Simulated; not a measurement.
# Is NbSiSn in the AlB2 type a stable metal?

Question: is the lattice of NbSiSn in the AlB2 type stable, and if so, what are its coupling constant and resistivity?

Program: an electronic-structure code. Level of theory: DFT PBE, scalar-relativistic, plane waves, PAW; PAW set soft_1. Results are calculated unless marked as measured.

The structure was built from a prototype and need not be the compound's stable phase.

### 1. Starting point

Symmetry: P-6m2, No. 187, hexagonal system. Conventional cell: a = 4.149 Å, b = 4.149 Å, c = 4.357 Å, α = 90.00°, β = 90.00°, γ = 120.00°. Nb has 6 Si at 3.24 Å and 6 Sn at 3.24 Å nearest. Si has 3 Sn at 2.40 Å and 6 Nb at 3.24 Å nearest. Sn has 3 Si at 2.40 Å and 6 Nb at 3.24 Å nearest. Farther neighbours are not listed.

### 2. Relaxing cell and atoms

Lattice constant and positions set the bands and the force constants, so the cell is relaxed first.

File input.yaml:

```yaml
crystal:
  lattice:
    - [4.14949, 0.0, 0.0]
    - [-2.07474, 3.59356, 0.0]
    - [0.0, 0.0, 4.35696]
  atoms:
    - { symbol: Nb, position: [0.0, 0.0, 0.0] }
    - { symbol: Si, position: [0.33333333, 0.66666667, 0.5] }
    - { symbol: Sn, position: [0.66666667, 0.33333333, 0.5] }
kpoints:
  mp_grid: { grid: [9, 9, 8] }
hamiltonian:
  xc: pbe
  pseudopotentials: { kind: paw, paw: { folder: soft_1 } }
scf:
  occupations: { method: gaussian, width: 0.1 }
output:
  forces: true
  stress: true
  eigenvalues: true
relax:
  adjacent_minimum: "off"
  f_tol: 0.005
  max_steps: 80
  cell: { stress_tol: 0.05 }
```

Started as:

```
> dft run input.yaml --threads 4 --pin off --max-ram 12288MiB --backend cpu --events-out ev --progress --plain --runs-dir out
```

Numbers of over 12 decimals in the logs are rounded to 6 here.

The program printed:

```text
Engine: dft, aarch64-unknown-linux-gnu
Pseudopotentials: kind: paw
Pseudopotential: Nb, paw, valence charge 13, recommended cutoff 420 eV (normal), soft_1/Nb.paw
Pseudopotential: Si, paw, valence charge 4, recommended cutoff 420 eV (normal), soft_1/Si.paw
Pseudopotential: Sn, paw, valence charge 14, recommended cutoff 420 eV (normal), soft_1/Sn.paw
Functional definition: PBE
  parameter kappa = 0.804
  parameter beta = 0.066725
  exchange = pbe_x(kappa = kappa, mu = beta*pi^2/3)
  correlation = pbe_c(beta = beta)
Crystal: 3 atoms, lattice volume = 64.969 Å³
Basis set: ecut = 420 eV, 1245 PW (Γ), exchange–correlation on 60×60×60 points (8 copies of the dense FFT grid, shifted against one another)
Bands: 20, of which v1, the nominal top of the filled ones, is band 16 counted from 1 (15 counted from 0)
Symmetry: 12 space group operations
Space group: P-6m2 (ITA 187), of the structure as read, at distance tolerance 4.0e-5 Å
k-points: 60 of 648 (time reversal used)
Non-local potential: Nb, projectors of the file, l = 0: 3, l = 1: 2, l = 2: 2, l = 3: 1
Non-local potential: Si, projectors of the file, l = 0: 2, l = 1: 2, l = 2: 1
Non-local potential: Sn, projectors of the file, l = 0: 2, l = 1: 2, l = 2: 2, l = 3: 1
PAW form: soft (Blöchl's): semilocal exchange-correlation on the pseudo side does not see the compensation charge
PAW one-centre angular grid: Nb, 590 points (default); XC on 64 Gauss nodes
PAW one-centre angular grid: Si, 110 points (default); XC on 64 Gauss nodes
PAW one-centre angular grid: Sn, 590 points (default); XC on 64 Gauss nodes
Initial density: superposition of atomic densities (chi_scale 0.1, normalization cell, long waves kept (reshape's long-wave potential 0.00 eV rms))
Initial wavefunctions: pseudopotential atomic-orbital guess
Functional: x = pbe(κ = 0.804, μ = 0.219515), c = pbe(β = 0.066725)
SCF iter   1: F=—  HF=-11209.581172 eV  |F-HF|=—  |Δ(HF+E_count)|=         —  Δρ=5.22e-2  dr2=4.06e0  ethr=3.10e-3  ⟨swp⟩=6.5  Hψ=6870  notcnv=0
preconditioner: auto → Kerker (q_TF=auto, 2.412 Å⁻¹)  [metal: Δε(μ)=0.015 eV  Ē_g=13.221 eV  σ=0.100 eV  W_gap=0.08  n_scr=20 (ndim 8)  ℏωp=22.1 eV  f_vac=0.000  D(μ)=4.73/eV (n_scr^D=58)]
SCF iter   2: F=—  HF=-11208.867434 eV  |F-HF|=—  |Δ(HF+E_count)|=   7.14e-1  Δρ=1.79e-2  dr2=2.16e-1  ethr=3.10e-3  ⟨swp⟩=3.6  Hψ=2825  notcnv=0  defer=6
SCF iter   3: F=—  HF=-11208.828657 eV  |F-HF|=—  |Δ(HF+E_count)|=   3.88e-2  Δρ=9.79e-3  dr2=5.95e-2  ethr=6.97e-4  ⟨swp⟩=2.8  Hψ=1861  notcnv=0  defer=6
SCF iter   4: F=—  HF=-11208.816199 eV  |F-HF|=—  |Δ(HF+E_count)|=   1.25e-2  Δρ=1.49e-3  dr2=1.96e-3  ethr=1.92e-4  ⟨swp⟩=2.4  Hψ=1816  notcnv=0  defer=6
SCF iter   5: F=—  HF=-11208.815769 eV  |F-HF|=—  |Δ(HF+E_count)|=   4.30e-4  Δρ=3.33e-4  dr2=9.53e-5  ethr=6.33e-6  ⟨swp⟩=2.0  Hψ=1808  notcnv=0  defer=6
SCF iter   6: F=—  HF=-11208.815750 eV  |F-HF|=—  |Δ(HF+E_count)|=   1.90e-5  Δρ=9.33e-5  dr2=1.07e-5  ethr=3.07e-7  ⟨swp⟩=2.1  Hψ=1660  notcnv=0  defer=6
SCF iter   7: F=—  HF=-11208.815749 eV  |F-HF|=—  |Δ(HF+E_count)|=   8.06e-7  Δρ=2.70e-5  dr2=5.82e-7  ethr=3.44e-8  ⟨swp⟩=2.0  Hψ=1508  notcnv=0  defer=6
SCF iter   8: F=-11208.815749 eV  HF=-11208.815749 eV  |F-HF|=1.68e-8  |Δ(HF+E_count)|=   3.73e-8  Δρ=9.25e-6  dr2=5.47e-8  ethr=3.23e-10  ⟨swp⟩=7.4  Hψ=5959  notcnv=0
SCF 1 converged in 8 iterations: F = -11208.815749 eV  dr2 = 5.47e-8
  greatest PAW one-centre occupation: 0.997 electrons in one spin orbital (limit 2), on the Nb atom at site 0 (counted from 0), in its partial waves of l = 0
relax step   1: F+E_penalty+E_count = -11208.81574870 eV  Δ(F+E_penalty+E_count) = +0.000e0 eV  max|allowed force component| = 4.318e-17 eV/Å  Δτ_max = 0.0000 Å  P = +0.161 GPa  Ω = 64.969 Å³  (8 SCF iters, dr2 threshold 1.00e-7 eV, accepted)
Crystal: 3 atoms, lattice volume = 64.064 Å³
Basis set: ecut = 420 eV, 1219 PW (Γ), exchange–correlation on 60×60×60 points (8 copies of the dense FFT grid, shifted against one another)
Initial density: handed on by an earlier stage of this run
Initial wavefunctions: those handed on with the density
iter 1 solved again at ethr=6.98e-5 eV; its pass at ethr=3.10e-3 eV (dr2=2.16e-2 eV) is discarded
SCF iter   1: F=—  HF=-11209.302564 eV  |F-HF|=—  |Δ(HF+E_count)|=         —  Δρ=5.51e-3  dr2=2.10e-2  ethr=6.98e-5  ⟨swp⟩=1.4  Hψ=7320  notcnv=0
preconditioner: auto → Kerker (q_TF=auto, 2.417 Å⁻¹)  [metal: Δε(μ)=0.045 eV  Ē_g=13.320 eV  σ=0.100 eV  W_gap=0.25  n_scr=20 (ndim 8)  ℏωp=22.2 eV  f_vac=0.000  D(μ)=3.59/eV (n_scr^D=28)]
SCF iter   2: F=—  HF=-11209.299769 eV  |F-HF|=—  |Δ(HF+E_count)|=   2.79e-3  Δρ=2.85e-3  dr2=3.93e-3  ethr=6.76e-5  ⟨swp⟩=1.8  Hψ=1328  notcnv=0
SCF iter   3: F=—  HF=-11209.299404 eV  |F-HF|=—  |Δ(HF+E_count)|=   3.65e-4  Δρ=1.28e-3  dr2=1.14e-3  ethr=1.27e-5  ⟨swp⟩=1.0  Hψ=1200  notcnv=0
SCF iter   4: F=—  HF=-11209.299255 eV  |F-HF|=—  |Δ(HF+E_count)|=   1.48e-4  Δρ=1.99e-4  dr2=4.22e-5  ethr=3.69e-6  ⟨swp⟩=2.1  Hψ=1497  notcnv=0
SCF iter   5: F=—  HF=-11209.299245 eV  |F-HF|=—  |Δ(HF+E_count)|=   1.01e-5  Δρ=6.59e-5  dr2=4.08e-6  ethr=1.36e-7  ⟨swp⟩=2.0  Hψ=1586  notcnv=0
SCF iter   6: F=-11209.299245 eV  HF=-11209.299245 eV  |F-HF|=2.53e-8  |Δ(HF+E_count)|=   5.13e-7  Δρ=1.21e-5  dr2=1.21e-7  ethr=9.68e-10  ⟨swp⟩=4.4  Hψ=5471  notcnv=0
SCF 2 converged in 6 iterations: F = -11209.299245 eV  dr2 = 1.21e-7
relax step   2: F+E_penalty+E_count = -11209.29924461 eV  Δ(F+E_penalty+E_count) = -4.835e-1 eV  max|allowed force component| = 3.392e-17 eV/Å  Δτ_max = 0.0000 Å  P = -0.980 GPa  Ω = 64.064 Å³  energy of the carried Pulay correction = +4.766e-5 eV  (6 SCF iters, dr2 threshold 3.00e-7 eV, accepted)
Crystal: 3 atoms, lattice volume = 62.524 Å³
Basis set: ecut = 420 eV, 1207 PW (Γ), exchange–correlation on 60×60×60 points (8 copies of the dense FFT grid, shifted against one another)
iter 1 solved again at ethr=3.03e-5 eV; its pass at ethr=3.10e-3 eV (dr2=9.38e-3 eV) is discarded
SCF iter   1: F=—  HF=-11209.701600 eV  |F-HF|=—  |Δ(HF+E_count)|=         —  Δρ=3.48e-3  dr2=9.43e-3  ethr=3.03e-5  ⟨swp⟩=2.0  Hψ=7932  notcnv=0
preconditioner: auto → Kerker (q_TF=auto, 2.427 Å⁻¹)  [metal: Δε(μ)=0.027 eV  Ē_g=13.340 eV  σ=0.100 eV  W_gap=0.15  n_scr=20 (ndim 8)  ℏωp=22.5 eV  f_vac=0.000  D(μ)=3.87/eV (n_scr^D=40)]
SCF iter   2: F=—  HF=-11209.700235 eV  |F-HF|=—  |Δ(HF+E_count)|=   1.36e-3  Δρ=2.25e-3  dr2=4.12e-3  ethr=3.03e-5  ⟨swp⟩=1.0  Hψ=1200  notcnv=0
SCF iter   3: F=—  HF=-11209.699149 eV  |F-HF|=—  |Δ(HF+E_count)|=   1.09e-3  Δρ=2.70e-4  dr2=8.12e-5  ethr=1.33e-5  ⟨swp⟩=2.0  Hψ=1548  notcnv=0
[...]
relax step   8: F+E_penalty+E_count = -11211.46442808 eV  Δ(F+E_penalty+E_count) = -3.592e-1 eV  max|allowed force component| = 1.820e-16 eV/Å  Δτ_max = 0.0000 Å  P = +4.048 GPa  Ω = 53.996 Å³  energy of the carried Pulay correction = +6.763e-4 eV  (6 SCF iters, dr2 threshold 3.00e-7 eV, accepted)
relax step   9: F+E_penalty+E_count = -11211.51645141 eV  Δ(F+E_penalty+E_count) = -5.202e-2 eV  max|allowed force component| = 1.712e-16 eV/Å  Δτ_max = 0.0000 Å  P = -1.175 GPa  Ω = 56.707 Å³  energy of the carried Pulay correction = +4.781e-4 eV  (6 SCF iters, dr2 threshold 3.00e-7 eV, accepted)
relax step  10: F+E_penalty+E_count = -11211.54734673 eV  Δ(F+E_penalty+E_count) = -3.090e-2 eV  max|allowed force component| = 1.018e-16 eV/Å  Δτ_max = 0.0000 Å  P = +0.082 GPa  Ω = 55.862 Å³  energy of the carried Pulay correction = +5.393e-4 eV  (6 SCF iters, dr2 threshold 3.00e-7 eV, accepted)
relax step  11: F+E_penalty+E_count = -11211.54762837 eV  Δ(F+E_penalty+E_count) = -2.816e-4 eV  max|allowed force component| = 1.542e-16 eV/Å  Δτ_max = 0.0000 Å  P = +0.000 GPa  Ω = 55.892 Å³  energy of the carried Pulay correction = +5.375e-4 eV  (6 SCF iters, dr2 threshold 3.00e-7 eV, accepted)
relax step  12: F+E_penalty+E_count = -11211.55214783 eV  Δ(F+E_penalty+E_count) = -4.519e-3 eV  max|allowed force component| = 1.573e-16 eV/Å  Δτ_max = 0.0000 Å  P = +0.155 GPa  Ω = 55.892 Å³  stress off target by 2.46e-1 GPa  SCF on the basis re-selected at this cell (its energy is not comparable with the rows above)  (6 SCF iters)
relax step  13: F+E_penalty+E_count = -11211.55222326 eV  Δ(F+E_penalty+E_count) = -7.543e-5 eV  max|allowed force component| = 1.573e-16 eV/Å  Δτ_max = 0.0000 Å  P = +0.003 GPa  Ω = 55.976 Å³  energy of the carried Pulay correction = -6.322e-6 eV  (6 SCF iters, dr2 threshold 1.52e-7 eV, accepted)
Basis set: ecut = 420 eV, 1125 PW (Γ), exchange–correlation on 72×72×40 points (8 copies of the dense FFT grid, shifted against one another)
iter 1 solved again at ethr=7.28e-8 eV; its pass at ethr=3.10e-3 eV (dr2=2.26e-5 eV) is discarded
SCF iter   1: F=—  HF=-11211.552213 eV  |F-HF|=—  |Δ(HF+E_count)|=         —  Δρ=1.53e-5  dr2=3.56e-9  ethr=7.28e-8  ⟨swp⟩=3.1  Hψ=9747  notcnv=0
eigensolver tolerance schedule: the retry pair's looser diagonalisation over-reported the residual by 6332.79 of it (diagonalisation noise at 0.17 of the residual, at the tolerance the schedule requests for it); recorded, not acted on — ethr = c·dr2/N_el stays at c = 1.0e-1
preconditioner: auto → none  [metal: Δε(μ)=0.015 eV  Ē_g=13.822 eV  σ=0.100 eV  W_gap=0.09  n_scr=8 (ndim 8)  ℏωp=23.8 eV  f_vac=0.000  D(μ)=2.33/eV (n_scr^D=26)]
SCF iter   2: F=—  HF=-11211.552229 eV  |F-HF|=—  |Δ(HF+E_count)|=   1.59e-5  Δρ=7.66e-6  dr2=1.20e-9  ethr=1.15e-11  ⟨swp⟩=3.1  Hψ=2480  notcnv=0
SCF iter   3: F=—  HF=-11211.552229 eV  |F-HF|=—  |Δ(HF+E_count)|=   7.99e-8  Δρ=3.07e-6  dr2=1.22e-10  ethr=3.87e-12  ⟨swp⟩=1.9  Hψ=1332  notcnv=0
iter 4 did not close the SCF: its close was put off for the readings that it lacked (scf_convergence_deferred on its scf_iter line)
SCF iter   4: F=-11211.552229 eV  HF=-11211.552229 eV  |F-HF|=1.34e-9  |Δ(HF+E_count)|=   1.41e-8  Δρ=9.10e-7  dr2=1.59e-11  ethr=1.00e-12  ⟨swp⟩=1.0  Hψ=1200  notcnv=0
iter 5 did not close the SCF: its close was put off for the readings that it lacked (scf_convergence_deferred on its scf_iter line)
SCF iter   5: F=-11211.552229 eV  HF=-11211.552229 eV  |F-HF|=3.09e-11  |Δ(HF+E_count)|=   1.31e-9  Δρ=1.56e-7  dr2=4.29e-12  ethr=1.00e-12  ⟨swp⟩=1.0  Hψ=1200  notcnv=0
iter 6 did not close the SCF: its close was put off for the readings that it lacked (scf_convergence_deferred on its scf_iter line)
SCF iter   6: F=-11211.552229 eV  HF=-11211.552229 eV  |F-HF|=1.82e-12  |Δ(HF+E_count)|=  3.09e-11  Δρ=4.15e-8  dr2=1.26e-12  ethr=1.00e-12  ⟨swp⟩=1.0  Hψ=1200  notcnv=0
iter 7 did not close the SCF: its close was put off for the readings that it lacked (scf_convergence_deferred on its scf_iter line)
SCF iter   7: F=-11211.552229 eV  HF=-11211.552229 eV  |F-HF|=0.00e0  |Δ(HF+E_count)|=  1.82e-12  Δρ=1.22e-8  dr2=1.06e-13  ethr=1.00e-12  ⟨swp⟩=1.0  Hψ=1200  notcnv=0
SCF iter   8: F=-11211.552229 eV  HF=-11211.552229 eV  |F-HF|=3.64e-12  |Δ(HF+E_count)|=    0.00e0  Δρ=3.71e-9  dr2=1.06e-14  ethr=1.00e-12  ⟨swp⟩=3.1  Hψ=3739  notcnv=0
SCF 14 converged in 8 iterations: F = -11211.552229 eV  dr2 = 1.06e-14
relax step  14: F+E_penalty+E_count = -11211.55222922 eV  Δ(F+E_penalty+E_count) = -5.958e-6 eV  max|allowed force component| = 2.174e-16 eV/Å  Δτ_max = 0.0000 Å  P = +0.003 GPa  Ω = 55.976 Å³  stress off target by 6.09e-3 GPa  SCF on the basis re-selected at this cell (its energy is not comparable with the rows above)  (8 SCF iters)
basis re-selected at this cell: Δ(F+E_penalty+E_count) = -5.958e-6 eV, ΔP = +0.000 GPa vs the last step (what re-selecting the basis moved, of the pressure what is left beyond the Pulay correction that the steps carried, after the strain that the cell walked since its last selection, with what the two solves' SCF thresholds leave and, on support functions, any second-order correction that the steps lacked; it is no measure of the basis error at this ecutwfc). The dense FFT grid was sized anew with the basis: this SCF ran on 36×36×20 points, the steps before it on 32×32×20, so part of this shift can come from that change (see relax.cell in the input reference). [rest of the remark cut]
SCF converged after 8 iterations
Free energy (F): -11211.552229 eV
Harris-Foulkes:  -11211.552229 eV  (|F-HF|=3.64e-12)
Internal energy: -11211.540584 eV  (E = F + TS)
E sigma→0 (E₀):  -11211.546407 eV
Entropy (-TS):   -0.011645 eV (-3.882 meV/atom)
Fermi energy:    14.354886 eV
--- Per-component energies (eV) ---
  E_band       = -124.739976
  E_kinetic    = 580.660378
  E_local      = -1831.037356  (includes V_loc(G=0)·N_el)
  E_nonlocal   = 263.469631
  E_hartree    = 817.226338
  E_xc         = -348.019044
  E_vxc        = -328.818047  (∫ρ·V_xc dr)
  E_paw        = -7963.678713  (= ΣΔE_a)
  E_vpaw       = -443.467642  (= ΣTr[D̂ρ^β])
  E_aug_tail   = 0.000382  (compensation charges beyond the density's cutoff)
  E_ewald      = -2730.162199
  E_smearing   = -0.011645  (= −TS)
  E_closure    = 0.000000  (closes the sum)
  Σ components = -11211.552229   (vs F -11211.552229, Δ=0.00e0)
--- Forces (eV/Å), atoms counted from 1 ---
  atom   1  Nb     0.00000000     0.00000000     0.00000000
  atom   2  Si    -0.00000000     0.00000000     0.00000000
  atom   3  Sn     0.00000000    -0.00000000     0.00000000
  max |Σ_I F_I| component: 7.40e-17 eV/Å
--- Stress (GPa, compression-positive) ---
        0.006089       0.000000       0.000000
        0.000000       0.006089      -0.000000
        0.000000      -0.000000      -0.002633
  P = ⅓ Tr σ = 0.0032 GPa (0.032 kbar)
--- Band table (eV; the first three rows and the last of 60) ---
  k-point 0: bands = [... 12 lower, 9.4748, 11.6545, 13.8268, 13.8268, 16.7148, 16.7148, 17.5379, 17.5379]
  k-point 1: bands = [... 12 lower, 9.7655, 12.2082, 13.4273, 13.4273, 16.9813, 16.9813, 17.2415, 17.4351]
  k-point 2: bands = [... 12 lower, 10.6132, 12.3874, 12.5757, 12.5757, 15.5764, 16.8016, 16.8016, 17.8821]
  k-point 59: bands = [... 12 lower, 10.2582, 11.5925, 13.9576, 14.0032, 14.3603, 15.4178, 15.4741, 18.7472]
--- Relaxed structure (12 steps of the walk, 12 accepted, 2 SCFs on fresh bases) ---
  F+E_penalty+E_count = -11211.55222922 eV   max|allowed force component| = 2.174e-16 eV/Å   (the final SCF, on the basis selected at the relaxed cell)
  cell:  # Å, volume = 55.9755 Å³
    - [4.791185, -3.3331727588446928e-6, 0.0]
    - [-2.395590, 4.149290, 0.0]
    - [0.0, 0.0, 2.815669]
  atoms:
    - { symbol: Nb, position: [0, 0, 0.0] }
    - { symbol: Si, position: [0.333333, 0.666667, 0.5] }
    - { symbol: Sn, position: [0.666667, 0.333333, 0.5] }
```

Wall time 25 s (4 threads of Arm Neoverse V2, shared host); peak memory 0.52 GiB; 95 s of CPU time.

The steps of the relaxation:

```csv
step,energy less that of the first step (eV),largest force component (eV/Å),pressure (GPa),volume (Å³)
1,0.0000,0.0000,0.16,64.97
2,-0.4835,0.0000,-0.98,64.06
3,-0.8834,0.0000,-1.30,62.52
4,-1.2242,0.0000,-0.79,60.59
5,-1.5576,0.0000,-0.32,58.83
6,-1.8775,0.0000,0.91,56.96
7,-2.2895,0.0000,1.30,55.72
8,-2.6487,0.0000,4.05,54.00
9,-2.7007,0.0000,-1.18,56.71
10,-2.7316,0.0000,0.08,55.86
11,-2.7319,0.0000,0.00,55.89
12*,-2.7364,0.0000,0.16,55.89
13,-2.7365,0.0000,0.00,55.98
14*,-2.7365,0.0000,0.00,55.98
```

Relaxation steps marked * repeat the geometry before them on a plane-wave basis chosen anew for their cell, so energy and pressure can jump there.

Forces are held to the 12 operations that the run works with; a distortion that breaks them can't arise in this run.

```csv
cell as run,before,after,change
a (Å),4.149,4.791,+15.5 %
b (Å),4.149,4.791,+15.5 %
c (Å),4.357,2.816,-35.4 %
volume (Å³/atom),21.66,18.66,-13.8 %
```

The relaxed structure:

```xyz
3
Lattice="4.7912 0.0000 0.0000 -2.3956 4.1493 0.0000 0.0000 0.0000 2.8157" Properties=species:S:1:pos:R:3 pbc="T T T"
Nb    0.0000    0.0000    0.0000
Si    0.0000    2.7662    1.4078
Sn    2.3956    1.3831    1.4078
```

This step gave:

```
pressure          : 0.003182 GPa
volume per atom   : 18.66 Å³/atom
metallic on mesh  : yes
gap on the k-mesh : 0 eV
```

The largest force is now zero by symmetry and the largest stress component 0.0061 GPa.

### 3. Relaxation

The cell moved far, so the relaxation is started again from the new cell to confirm it.

input.yaml, the sections that differ from step 2:

```yaml
crystal:
  lattice:
    - [4.7911850214, -3.3332e-06, 0.0]
    - [-2.3955896241, 4.1492896094, 0.0]
    - [0.0, 0.0, 2.8156687028]
  atoms:
    - { symbol: Nb, position: [0.0, 0.0, 0.0] }
    - { symbol: Si, position: [0.3333333333, 0.6666666667, 0.5] }
    - { symbol: Sn, position: [0.6666666667, 0.3333333333, 0.5] }
kpoints:
  mp_grid: { grid: [9, 9, 10] }
# hamiltonian, scf, output, relax: as in step 2
```

The program printed:

```text
[the first part of the log is left out]
  E_vxc        = -328.850465  (∫ρ·V_xc dr)
  E_paw        = -7963.709654  (= ΣΔE_a)
  E_vpaw       = -443.515557  (= ΣTr[D̂ρ^β])
  E_aug_tail   = 0.000382  (compensation charges beyond the density's cutoff)
  E_ewald      = -2728.246851
  E_smearing   = -0.009805  (= −TS)
  E_closure    = -0.000000  (closes the sum)
  Σ components = -11211.569721   (vs F -11211.569721, Δ=0.00e0)
[...]
--- Stress (GPa, compression-positive) ---
        0.000342       0.000000       0.000000
        0.000000       0.000342       0.000000
        0.000000       0.000000      -0.001575
  P = ⅓ Tr σ = -0.0003 GPa (-0.003 kbar)
--- Band table (eV; the first three rows and the last of 72) ---
[...]
--- Relaxed structure (5 steps of the walk, 5 accepted, 1 SCFs on fresh bases) ---
[...]
cell:  # Å, volume = 55.9547 Å³
    - [4.808007, -3.3448819530321542e-6, 0.0]
    - [-2.404000, 4.163858, 0.0]
    - [0.0, 0.0, 2.794963]
  atoms:
    - { symbol: Nb, position: [0, 0, 0.0] }
    - { symbol: Si, position: [0.333333, 0.666667, 0.5] }
    - { symbol: Sn, position: [0.666667, 0.333333, 0.5] }
```

It took 11 s on 4 threads; peak memory 0.53 GiB.

Step by step:

```csv
step,energy less that of the first step (eV),largest force component (eV/Å),pressure (GPa),volume (Å³)
1,0.0000,0.0000,-0.26,55.98
2,-0.0015,0.0000,0.60,55.71
3,-0.0024,0.0000,-0.28,56.10
4,-0.0025,0.0000,0.03,55.94
5,-0.0025,0.0000,0.00,55.95
6,-0.0025,0.0000,0.00,55.95
```

The log counts 1 steps on a newly chosen plane-wave basis, not all of them marked here; energy and pressure can jump at such steps.

```csv
"conventional cell, symmetrised",before,after,change
a (Å),4.791,4.808,+0.4 %
b (Å),4.791,4.808,+0.4 %
c (Å),2.816,2.795,-0.7 %
volume (Å³/atom),18.66,18.65,-0.0 %
```

The relaxed structure:

```cif
data_structure
_symmetry_space_group_name_H-M 'P 1'
_symmetry_Int_Tables_number 1
_cell_length_a 4.8080
_cell_length_b 4.8080
_cell_length_c 2.7950
_cell_angle_alpha 90.000
_cell_angle_beta 90.000
_cell_angle_gamma 120.000
_cell_volume 55.95
loop_
_atom_site_label
_atom_site_type_symbol
_atom_site_fract_x
_atom_site_fract_y
_atom_site_fract_z
_atom_site_occupancy
Nb1 Nb 0.00000 0.00000 0.00000 1
Si2 Si 0.33333 0.66667 0.50000 1
Sn3 Sn 0.66667 0.33333 0.50000 1
```

Numbers from this step:

| Item | Value |
| --- | --- |
| pressure | -2.97e-4 GPa |
| volume per atom | 18.65 Å³/atom |

The largest force is now zero by symmetry and the largest stress component 0.0016 GPa.

(Continued in part 2 of 3.)

[Logs are printed without paths, hosts, clocks, repeated set-up lines and the standing remarks that a program may print on its own settings, such as how far it seeks lower states.]

[Hosts, paths, dates, database ids (printed as entryN), source tags and the programs' standing remarks are cut or masked in the printed files.]
